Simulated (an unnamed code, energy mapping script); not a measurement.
# VSe2 in a distorted CdI2 structure: energy mapping under PBE0

How strongly do the moments of VSe2 in a distorted CdI2 structure couple under PBE0? The plan is to run several orders and fit a Heisenberg model.

Method: PBE0; plane waves, collinear spin, no spin–orbit coupling, in the unnamed code.

Most raw output is cut from this account.

### Step 1. Starting point

Symmetry: C2/m, No. 12, monoclinic system. Conventional cell: a = 5.783 Å, b = 3.563 Å, c = 5.842 Å, α = 90.00°, β = 90.55°, γ = 90.00°. Nearest to V lie 6 Se at 2.47 to 2.54 Å. Se has 3 V at 2.47 to 2.54 Å nearest. CdI2 prototype, lattice guessed from radii. Farther neighbours and most contacts between anions are not listed.

This cell was built for the study (CdI2 prototype, lattice guessed from radii), not taken from an experiment; the compound need not form in this structure.

The cell was relaxed beforehand in the unnamed code under PBE with U = 2.56 eV on V d, ortho-atomic projectors, D3(BJ) dispersion, from parallel moments.

A hybrid functional removes part of the self-interaction of all shells with no element-specific parameter, at many times the cost.

### Step 2. Parallel start in cell A (6 atoms)

Each cell gets its own parallel run on the same mesh, so that most of the mesh error cancels in the differences.

input.yaml reads:

```yaml
crystal:
  lattice:
    - [-1.781383727, 3.085389861, 0.0]
    - [-5.008043371, -2.891448851, 0.028482642]
    - [3.371215529, -0.110537345, 5.827864003]
  atoms:
    - { symbol: V, position: [0.5, 0.5, 0.0], spin: 2.0 }
    - { symbol: V, position: [0.0, 0.0, 0.0], spin: 2.0 }
    - { symbol: Se, position: [0.131341816, 0.463516237, 0.262683634] }
    - { symbol: Se, position: [0.631341817, 0.963516237, 0.262683634] }
    - { symbol: Se, position: [0.868658184, 0.536483763, 0.737316366] }
    - { symbol: Se, position: [0.368658184, 0.036483763, 0.737316366] }
magnetization:
  spin_polarized: true
kpoints:
  mp_grid: { grid: [6, 4, 6] }
hamiltonian:
  xc: pbe0
scf:
  occupations: { method: fermi_dirac, width: 0.05 }
output:
  eigenvalues: true
```

Launch:

```
> dft run input.yaml --threads 4 --pin off --max-ram 8192MiB --backend cpu --events-out ev --progress --plain --runs-dir out
```

The job ended after 18 min (4 threads of Arm Neoverse V1, shared host; peak memory 6.8 GiB).

The run was stopped unfinished when the time set aside for it ran out, so what it printed is not taken as a result.

### Step 3. Run 2 (parallel; cell B, 6 atoms)

A new cell needs its own zero of energy.

input.yaml reads:

```yaml
crystal:
  lattice:
    - [-3.394713549, 0.096970505, 0.014241321]
    - [0.02349802, 0.01356684, -5.842105324]
    - [0.168053905, -6.073809217, 0.014241321]
  atoms:
    - { symbol: V, position: [0.5, 0.0, 0.5], spin: 2.0 }
    - { symbol: V, position: [0.0, 0.0, 0.0], spin: 2.0 }
    - { symbol: Se, position: [0.498261629, 0.737316366, 0.16608721] }
    - { symbol: Se, position: [0.998261629, 0.737316366, 0.66608721] }
    - { symbol: Se, position: [0.001738371, 0.262683634, 0.33391279] }
    - { symbol: Se, position: [0.501738371, 0.262683634, 0.83391279] }
magnetization:
  spin_polarized: true
kpoints:
  mp_grid: { grid: [6, 4, 3] }
hamiltonian:
  xc: pbe0
scf:
  occupations: { method: fermi_dirac, width: 0.05 }
output:
  eigenvalues: true
```

Elapsed: 12 min, on 4 threads; peak memory 4.3 GiB; 47 min of CPU time.

Spin moment in the sphere by atom:

```csv
atom,spin moment in the sphere (μB)
V1,1.43
V2,1.43
Se3,-0.19
Se4,-0.19
Se5,-0.19
Se6,-0.19
```

The run ends ferromagnetic.

### Step 4. Order 3: compensated +−, cell B of 6 atoms

Reversing part of the moments probes the couplings between the two sets.

input.yaml, as its differences from that of step 3:

```diff
@@ -7,3 +7,3 @@
     - { symbol: V, position: [0.5, 0.0, 0.5], spin: 2.0 }
-    - { symbol: V, position: [0.0, 0.0, 0.0], spin: 2.0 }
+    - { symbol: V, position: [0.0, 0.0, 0.0], spin: -2.0 }
     - { symbol: Se, position: [0.498261629, 0.737316366, 0.16608721] }
```

The job ended after 6 min (4 threads; peak memory 4.1 GiB).

The run was stopped unfinished when the time set aside for it ran out, so what it printed is not taken as a result.

### Step 5. Mapping onto a Heisenberg model

Each energy difference is a sum of couplings weighted by the pairs that the order reverses. A few near shells are fitted to the differences by least squares. Energies are those extrapolated to zero occupation width, not the free energies F.

The orders side by side; each is measured from the parallel order in the same cell and on the same mesh:

```csv
order,atoms,energy (meV a magnetic atom),moments (μB),moments kept as typed
parallel in cell B,6,0.00,1.43,yes
```

No pair of orders in one cell converged with its signs kept, so no coupling can be fitted.

### Step 6. Results

* couplings: not obtained

What this shows: Too few runs finished in the time allowed to form a difference.

[Logs and program files are shortened in this print: banners, set-up blocks, solver, clock and traceback lines can be left out without a mark of their own.]

[Logs are printed without paths, hosts, clocks, repeated set-up lines and the standing remarks that a program may print on its own settings, such as how far it seeks lower states.]

[Hosts, paths, dates, database ids (printed as entryN), source tags and the programs' standing remarks are cut or masked in the printed files.]

[Where a cell is said to come from a database of computed structures, the database is the Materials Project.]
